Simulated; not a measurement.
# Zr/GaN/NbN: predicting the conductance of a thicker barrier

**Method.** Plane waves with PAW datasets, PBE. Interfaces are relaxed in a short slab (with D3(BJ) where the barrier is layered), set between ideal electrode layers that go on as semi-infinite leads, and the zero-bias conductance G at 300 K comes from T(E) on a typed mesh. The error is the largest of the program's estimates from energy step, mesh, the leads' potential steps and neutrality; its separate bound for narrow resonances between the energies solved isn't counted and can be far larger. The lower electrode is Zr (hcp 0001), the upper NbN (rock salt 111) and the barrier GaN (wurtzite 0001), on a net of side 3.23 Å; d is the distance between the electrodes' last planes.

The runs shown:

```
planes in the barrier  d (Å)  G (S/m²)  error (%)  lead step (meV)
                    4   7.64   4.27e13         99               68
                    8  12.88   3.05e12         68               69
```

**Question.** A further run has 12 planes, d = 18.11 Å. Fit G ∝ exp(−βd) to the rows shown and predict its conductance.

**Worked fit.** Through two points, β = ln(4.27e13 / 3.05e12) / (12.88 − 7.64) = 2.64 / 5.24 = 0.504 Å⁻¹. From the last point shown, G = 3.05e12 × exp(−0.504 × 5.23) = 2.18e11 S/m².

**The withheld run.** The run gave 2.49e11 S/m², with an error estimate of 19 % and a lead step of 28 meV. The prediction is 0.876 times that, too low by 12 %. That lies within the runs' own error estimates, carried through the fit.

**Limits.** The interfaces are ideal, one cell wide, strained to a common net and relaxed from one registry with their symmetry kept. PBE's gaps are too small, so true decay constants are likely larger where the Fermi level lies deep in a gap. No spin-orbit coupling, phonons, disorder or image charges enter. The rows shown are chosen by tests on error estimates (under 100 to 120 %), lead steps (under 150 meV, though the program warns over 25), intact interfaces and, for fits, a steady trend in the rows shown; the data set holds 414 series of this kind, and not all pass.

Wall times in the study that this comes from, which may hold more runs than are used here (PBE, cutoff 420 eV), all on 4 threads of Arm Neoverse V2, shared host:

| run | formula | atoms | k-mesh | wall time |
| --- | --- | --- | --- | --- |
| cell relaxation | Zr | 2 | 12×12×6 | 2.4 s |
| cell relaxation | NbN | 6 | 12×12×4 | 12 s |
| relaxation of atoms | Zr2NbGa2N3 | 16 | 8×8×1 | 44 s |
| SCF and transmission | Zr11Nb8Ga2N9 | 30 | 12×12×1 | 5.4 min |
| SCF and transmission | Zr11Nb8Ga4N11 | 34 | 12×12×1 | 6.5 min |
| SCF and transmission | Zr11Nb8Ga6N13 | 38 | 12×12×1 | 7.9 min |

[Logs are printed without paths, hosts, clocks, repeated set-up lines and the standing remarks that a program may print on its own settings, such as how far it seeks lower states.]
